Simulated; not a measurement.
Records of electronic-structure calculations.

```
! title: BiSb (model cell, started as wurtzite): from the cell to its phonons
! method: DFT PBEsol, scalar-relativistic, plane waves, PAW
! program: unnamed code
! settings of one run: cutoff 420 eV, 10×10×6 k-mesh, 2×2×1 q-mesh, Methfessel-Paxton occupations, smearing width 0.15 eV
! cost: 4 runs, 9.2 min in all on 4 threads of Arm Neoverse V2, shared host (the runs of this entry)
! notes: The structure was built from a prototype and need not be the compound’s stable phase. The program’s warnings: vibrations at or below zero. The q mesh is too sparse to interpolate, so only the solved wavevectors are given. With no gap, or one that is small against the smearing, the frequencies hang on the k mesh and the smearing, most of all near Kohn anomalies. Spin-orbit coupling is left out, which can matter for the heavy elements here. The starting cell was built on a prototype and not taken from a measurement, so the phase need not exist. These are harmonic frequencies at zero temperature: [rest of the remark cut]
! space group after relaxation (within 0.01 Å): P6_3mc
! volume per atom: 40.1 Å³
! electronic character: no gap on this mesh
! highest optical mode at the zone centre (no LO-TO term): 137 cm⁻¹
! lowest optical zone-centre mode: -10.4 cm⁻¹
! lowest mode on the q mesh (acoustic modes at Γ apart): -10.4 cm⁻¹
! imaginary modes on the 2×2×1 q mesh: yes
CELL_PARAMETERS angstrom
5.29731 0.00000 0.00000
-2.64865 4.58760 0.00000
0.00000 0.00000 6.60174
ATOMIC_POSITIONS crystal
Sb 0.33333 0.66667 0.96318
Sb 0.66667 0.33333 0.46318
Bi 0.33333 0.66667 0.41182
Bi 0.66667 0.33333 0.91182
```

[Logs are printed without paths, hosts, clocks, repeated set-up lines and the standing remarks that a program may print on its own settings, such as how far it seeks lower states.]

[Hosts, paths, dates, database ids (printed as entryN), source tags and the programs' standing remarks are cut or masked in the printed files.]
